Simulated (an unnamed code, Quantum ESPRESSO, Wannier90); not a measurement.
# zigzag Zr chain, bond 2.60 Å, width 1.6 Å: Wannier functions and conductance, part 2 of 5

Aim: a Wannier model and the conductance steps that follow from it, for this wire: zigzag Zr chain, bond 2.60 Å, width 1.6 Å.

Quantum ESPRESSO 7.5 and Wannier90 3.1.0; plane-wave DFT, PBE, GBRV ultrasoft pseudopotentials; cross-check by the unnamed code with PAW datasets.

So far. Step 2 (Self-consistent run): The run needed 14 iterations to bring the estimated error under 1e-07 Ry; the largest force on any atom, held or free, is 0.29 eV/Å.

**4. Neighbour list from wannier90 -pp**

Level of this step: maximally localised Wannier functions and ballistic conductance; plane-wave DFT, PBE, GBRV ultrasoft pseudopotentials (Wannier90).

The .win file sets projections and windows: states in the frozen window are kept exactly, the outer window gives room to disentangle.

wan.win reads:

```
num_wann = 18
num_bands = 36
num_iter = 200
num_print_cycles = 20
conv_tol = 1e-8
conv_window = 5
guiding_centres = true
dis_num_iter = 1500
dis_conv_tol = 1e-8
dis_win_min = -11.4222
dis_win_max = 8.5778
dis_froz_max = 1.0778
search_shells = 120
fermi_energy = -0.4222

transport = true
transport_mode = bulk
one_dim_axis = z
dist_cutoff = 16.3
dist_cutoff_mode = one_dim
tran_win_min = -4.0
tran_win_max = 2.0
tran_energy_step = 0.02

bands_plot = true
bands_num_points = 96
begin kpoint_path
G 0.0 0.0 0.0 Z 0.0 0.0 0.5
end kpoint_path

begin projections
Zr:s;p;d
end projections

begin unit_cell_cart
ang
  9.0000000000 0.0000000000 0.0000000000
  0.0000000000 8.0000000000 0.0000000000
  0.0000000000 0.0000000000 4.0987803064
end unit_cell_cart

begin atoms_frac
  Zr -0.0888888889 0.0000000000 0.0000000000
  Zr 0.0888888889 0.0000000000 0.5000000000
end atoms_frac

mp_grid = 1 1 8
begin kpoints
  0.0 0.0 0.0000000000
  0.0 0.0 0.1250000000
  0.0 0.0 0.2500000000
  0.0 0.0 0.3750000000
  0.0 0.0 0.5000000000
  0.0 0.0 0.6250000000
  0.0 0.0 0.7500000000
  0.0 0.0 0.8750000000
end kpoints
```

Launch:

```bash
OMP_NUM_THREADS=1 wannier90.x -pp wan > wan.pp.log
```

The log of the run:

```text
+---------------------------------------------------+
             |                                                   |
             |                   WANNIER90                       |
             |                                                   |
             +---------------------------------------------------+
             |                                                   |
             |        Welcome to the Maximally-Localized         |
             |        Generalized Wannier Functions code         |
             |                             |
             |                                                   |
             |                                                   |
             |  Wannier90 Developer Group:                       |
             |    Giovanni Pizzi    (EPFL)                       |
             |    Valerio Vitale    (Cambridge)                  |
             |    David Vanderbilt  (Rutgers University)         |
             |    Nicola Marzari    (EPFL)                       |
             |    Ivo Souza         (Universidad del Pais Vasco) |
             |    Arash A. Mostofi  (Imperial College London)    |
             |    Jonathan R. Yates (University of Oxford)       |
             |                                                   |
             |  For the full list of Wannier90 3.x authors,      |
             |  please check the code documentation and the      |
             |  README on the GitHub page of the code            |
             |                                                   |
             |                                                   |
             |  Please cite                                      |
             |                                                   |
             |  [ref] "Wannier90 as a community code:            |
             |        new features and applications",            |
             |        G. Pizzi et al., J. Phys. Cond. Matt. 32,  |
             |        165902 (2020).                             |
             |            |
             |                                                   |
             |  in any publications arising from the use of      |
             |  this code. For the method please cite            |
             |                                                   |
             |  [ref] "Maximally Localized Generalised Wannier   |
             |         Functions for Composite Energy Bands"     |
             |         N. Marzari and D. Vanderbilt              |
             |         Phys. Rev. B 56 12847 (1997)              |
             |                                                   |
             |  [ref] "Maximally Localized Wannier Functions     |
             |         for Entangled Energy Bands"               |
             |         I. Souza, N. Marzari and D. Vanderbilt    |
             |         Phys. Rev. B 65 035109 (2001)             |
             |                                                   |
             |                                                   |
             | Copyright (c) 1996-2020                           |
             |        The Wannier90 Developer Group and          |
             |        individual contributors                    |
             |                                                   |
             |      Release: 3.1.0        5th March    2020      |
             |                                                   |
             | This program is free software; you can            |
             | redistribute it and/or modify it under the terms  |
             | of the GNU General Public License as published by |
             | the Free Software Foundation; either version 2 of |
             | the License, or (at your option) any later version|
             |                                                   |
             | This program is distributed in the hope that it   |
             | will be useful, but WITHOUT ANY WARRANTY; without |
             | even the implied warranty of MERCHANTABILITY or   |
             | FITNESS FOR A PARTICULAR PURPOSE. See the GNU     |
             | General Public License for more details.          |
             |                                                   |
             | You should have received a copy of the GNU General|
             | Public License along with this program; if not,   |
             | write to the Free Software Foundation, Inc.,      |
             | 675 Mass Ave, Cambridge, MA 02139, USA.           |
             |                                                   |
             +---------------------------------------------------+
[date or host left out]
             +---------------------------------------------------+

 ******************************************************************************
 * -> Using CODATA 2006 constant values                                       *
 *    (                      *
 * -> Using Bohr value from CODATA                                            *
 ******************************************************************************

 Running in serial (with parallel executable)

                                    ------
                                    SYSTEM
                                    ------

                              Lattice Vectors (Ang)
                    a_1     9.000000   0.000000   0.000000
                    a_2     0.000000   8.000000   0.000000
                    a_3     0.000000   0.000000   4.098780

                   Unit Cell Volume:     295.11218  (Ang^3)

                        Reciprocal-Space Vectors (Ang^-1)
                    b_1     0.698132   0.000000   0.000000
                    b_2     0.000000   0.785398   0.000000
                    b_3     0.000000   0.000000   1.532940

 *----------------------------------------------------------------------------*
 |   Site       Fractional Coordinate          Cartesian Coordinate (Ang)     |
 +----------------------------------------------------------------------------+
 | Zr   1  -0.08889   0.00000   0.00000   |   -0.80000   0.00000   0.00000    |
 | Zr   2   0.08889   0.00000   0.50000   |    0.80000   0.00000   2.04939    |
 *----------------------------------------------------------------------------*
                                ------------
                                K-POINT GRID
                                ------------

             Grid size =  1 x  1 x  8      Total points =    8

 *---------------------------------- MAIN ------------------------------------*
 |  Number of Wannier Functions               :                18             |
[...]
|  Use phases for initial projections        :                 F             |
 |  Iterations before starting guiding centres:                 0             |
 |  Iterations between using guiding centres  :                 1             |
 *----------------------------------------------------------------------------*
 *------------------------------- DISENTANGLE --------------------------------*
 |  Using band disentanglement                :                 T             |
 |  Total number of iterations                :              1500             |
 |  Mixing ratio                              :             0.500             |
 |  Convergence tolerence                     :         1.000E-08             |
 |  Convergence window                        :                 3             |
 *----------------------------------------------------------------------------*
 *-------------------------------- PLOTTING ----------------------------------*
 |  Plotting interpolated bandstructure       :                 T             |
 |   Number of K-path sections                :                 1             |
 |   Divisions along first K-path section     :                96             |
 |   Output format                            :           gnuplot             |
 |   Output mode                              :               s-k             |
 *----------------------------------------------------------------------------*
 |   K-space path sections:                                                   |
 |    From: G       0.000  0.000  0.000     To: Z       0.000  0.000  0.500   |
 *----------------------------------------------------------------------------*
 *------------------------------- TRANSPORT ----------------------------------*
 |  Transport mode                            :              bulk             |
 |   Hamiltonian from external files          :                 F             |
 |   System extended in                       :                 z             |
 |   Centre of the unit cell to which WF are translated (fract. coords):      |
 |                                       0.000000,    0.000000,    0.000000   |
 |  Fermi energy (eV)                         :            -0.422             |
 *----------------------------------------------------------------------------*

 *---------------------------------- K-MESH ----------------------------------*
 +----------------------------------------------------------------------------+
 |                    Distance to Nearest-Neighbour Shells                    |
 |                    ------------------------------------                    |
 |          Shell             Distance (Ang^-1)          Multiplicity         |
 |          -----             -----------------          ------------         |
 |             1                   0.191618                      2            |
 |             2                   0.383235                      2            |
 |             3                   0.574853                      2            |
 |             4                   0.698132                      2            |
 |             5                   0.723951                      4            |
 |             6                   0.766470                      2            |
 |             7                   0.785398                      2            |
 |             8                   0.796403                      4            |
 |             9                   0.808435                      4            |
 |            10                   0.873910                      4            |
 |            11                   0.904347                      4            |
 |            12                   0.958088                      2            |
 |            13                   0.973296                      4            |
 |            14                   1.036757                      4            |
 |            15                   1.050827                      4            |
 |            16                   1.068155                      8            |
[...]
|           113                   2.429843                      4            |
 |           114                   2.433367                      8            |
 |           115                   2.434931                      8            |
 |           116                   2.457446                      4            |
 |           117                   2.464905                      8            |
 |           118                   2.477727                      8            |
 |           119                   2.487094                      4            |
 |           120                   2.487149                      8            |
 +----------------------------------------------------------------------------+
 | The b-vectors are chosen automatically                                     |
 | SVD found small singular value, Rejecting this shell and trying the next   |
 | The following shells are used:   1,  4,  7                                 |
 +----------------------------------------------------------------------------+
 |                        Shell   # Nearest-Neighbours                        |
 |                        -----   --------------------                        |
 |                          1               2                                 |
 |                          4               2                                 |
 |                          7               2                                 |
 +----------------------------------------------------------------------------+
 | Completeness relation is fully satisfied [Eq. (B1), PRB 56, 12847 (1997)]  |
 +----------------------------------------------------------------------------+
 |                  b_k Vectors (Ang^-1) and Weights (Ang^2)                  |
 |                  ----------------------------------------                  |
 |            No.         b_k(x)      b_k(y)      b_k(z)        w_b           |
 |            ---        --------------------------------     --------        |
 |             1         0.000000    0.000000    0.191618    13.617567        |
 |             2         0.000000    0.000000   -0.191618    13.617567        |
 |             3         0.698132    0.000000    0.000000     1.025877        |
 |             4        -0.698132    0.000000    0.000000     1.025877        |
 |             5         0.000000    0.785398    0.000000     0.810569        |
 |             6         0.000000   -0.785398    0.000000     0.810569        |
 +----------------------------------------------------------------------------+
 |                           b_k Directions (Ang^-1)                          |
 |                           -----------------------                          |
 |            No.           x           y           z                         |
 |            ---        --------------------------------                     |
 |             1         0.000000    0.000000    0.191618                     |
 |             2         0.698132    0.000000    0.000000                     |
 |             3         0.000000    0.785398    0.000000                     |
 +----------------------------------------------------------------------------+

 *============================================================================*

 Starting a new Wannier90 calculation ...

 Exiting... wan.nnkp written.
```

**5. Overlaps and projections**

pw2wannier90.x computes the overlaps between neighbouring k-points and the projections.

wan.p2w.in reads:

```
&inputpp
  prefix = 'nscf'
  outdir = './out'
  seedname = 'wan'
  write_mmn = .true.
  write_amn = .true.
  write_unk = .false.
/
```

Launch:

```bash
OMP_NUM_THREADS=1 mpirun -n 2 pw2wannier90.x -in wan.p2w.in > wan.p2w.out
```

The log of the run:

```text
[banner, memory and clock lines left out]
Program PW2WANNIER v.7.5 starts

          URL

     Reading nscf_save data

     ./out/nscf.save/

     IMPORTANT: XC functional enforced from input :
     Exchange-correlation= PBE
                           (   1   4   3   4   0   0   0)
     Any further DFT definition will be discarded
     Please, verify this is what you really want

     Check: negative core charge=   -0.000002

     negative rho (up, down):  1.206E-01 0.000E+00
     Reading collected, re-writing distributed wavefunctions

      Spin CASE ( default = unpolarized )

  Wannier mode is: standalone

  -----------------
  *** Reading nnkp
  -----------------

  Checking info from wannier.nnkp file

  - Real lattice is ok
  - Reciprocal lattice is ok
  - K-points are ok
  - Number of wannier functions is ok ( 18)
  - All guiding functions are given

  Projections:
   -0.088890    0.000000    0.000000  0  1  1    1.000000
   -0.088890    0.000000    0.000000  1  1  1    1.000000
   -0.088890    0.000000    0.000000  1  2  1    1.000000
   -0.088890    0.000000    0.000000  1  3  1    1.000000
   -0.088890    0.000000    0.000000  2  1  1    1.000000
   -0.088890    0.000000    0.000000  2  2  1    1.000000
   -0.088890    0.000000    0.000000  2  3  1    1.000000
   -0.088890    0.000000    0.000000  2  4  1    1.000000
   -0.088890    0.000000    0.000000  2  5  1    1.000000
    0.088890    0.000000    0.227710  0  1  1    1.000000
    0.088890    0.000000    0.227710  1  1  1    1.000000
    0.088890    0.000000    0.227710  1  2  1    1.000000
    0.088890    0.000000    0.227710  1  3  1    1.000000
    0.088890    0.000000    0.227710  2  1  1    1.000000
    0.088890    0.000000    0.227710  2  2  1    1.000000
    0.088890    0.000000    0.227710  2  3  1    1.000000
    0.088890    0.000000    0.227710  2  4  1    1.000000
    0.088890    0.000000    0.227710  2  5  1    1.000000

  Reading data about k-point neighbours

  All neighbours are found

  Opening pp-files

  *** Compute  A projections

  Number of local k points =        8
       1       2       3       4       5       6       7       8
  AMN calculated

  ---------------
  *** Compute  M
  ---------------

  Number of local k points =        8
       1       2       3       4       5       6       7       8
  MMN calculated

  *** Orbital terms are not computed

  *** SHC terms are not computed

  ----------------
  *** Write bands
  ----------------

  *** Plot info is not printed

  *** Parity info is not printed

  ------------
  *** Stop pp
  ------------

     Internal routines:
```

(Part 2 of 5 ends here.)

[Logs are printed without paths, hosts, clocks, repeated set-up lines and the standing remarks that a program may print on its own settings, such as how far it seeks lower states.]

[Hosts, paths, dates, database ids (printed as entryN), source tags and the programs' standing remarks are cut or masked in the printed files.]

[Maps of the electrostatic potential energy from the unnamed code leave out the sawtooth potential of an applied field or a dipole correction, so their vacuum need not be flat; planar profiles and work functions include it.]
